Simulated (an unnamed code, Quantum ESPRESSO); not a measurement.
# puckered SnS, 1 layer: the energy at a withheld member of a series

Method. Quantum ESPRESSO 7.5, PBE, GBRV ultrasoft. Cell and atoms are first relaxed; each strained cell is then held, the other axis too, and the atoms relax in it. A periodic run with 15 Å of vacuum in the starting cell gives the vacuum levels, and bands follow along a path. The series steps strain along the first axis. Energies count from the lowest.

```
strain along the first axis  energy (eV)
                       -4 %       0.0559
                       -3 %       0.0405
                       -2 %       0.0276
                       -1 %       0.0177
                        0 %       0.0101
                        1 %       0.0045
                        2 %       0.0013
                        3 %       0.0000
```

One more run was made and is withheld. What is the energy at 4 %?

**Worked estimate.** The rows at 2 % and 3 % give a slope of (0.0000 − (0.0013))/(3 − (2)) = −0.0013, so a straight line gives −0.0013 eV. A parabola through these and the row at 1 % gives 0.0006 eV.

What the calculation gave: 0.0003 eV. The line misses by −0.0016 and the parabola by +0.0003 eV. The parabola does better.

Caveats: Semilocal gaps are too small; the 1×1 cell can't ripple over many cells under compression as a free sheet would. No spin-orbit coupling. The relaxed reference cell is not at the least energy of this series, so the strains count from a biased zero.

Measured cost of this study's runs, whether or not they are used above (PBE, SnS, 4 atoms), all on 4 MPI ranks of Arm Neoverse V1, shared host:

| program | run | k-mesh | cutoff | runs | wall time |
| --- | --- | --- | --- | --- | --- |
| Quantum ESPRESSO's pw.x | relaxation of atoms | 8×8×1 | 50 Ry | 9 | 66 s to 11 min each |
| Quantum ESPRESSO's pw.x | SCF | 8×8×1 | 40 Ry | 9 | 39 to 46 s each |
| Quantum ESPRESSO's pp.x | post-processing | – | – | 9 | 1.1 s each |
| Quantum ESPRESSO's pw.x | bands at fixed density | – | 40 Ry | 9 | 52 to 62 s each |

Each time is that of one step. Some steps read the files of earlier runs, which need not all be listed here.

[Logs are printed without paths, hosts, clocks, repeated set-up lines and the standing remarks that a program may print on its own settings, such as how far it seeks lower states.]
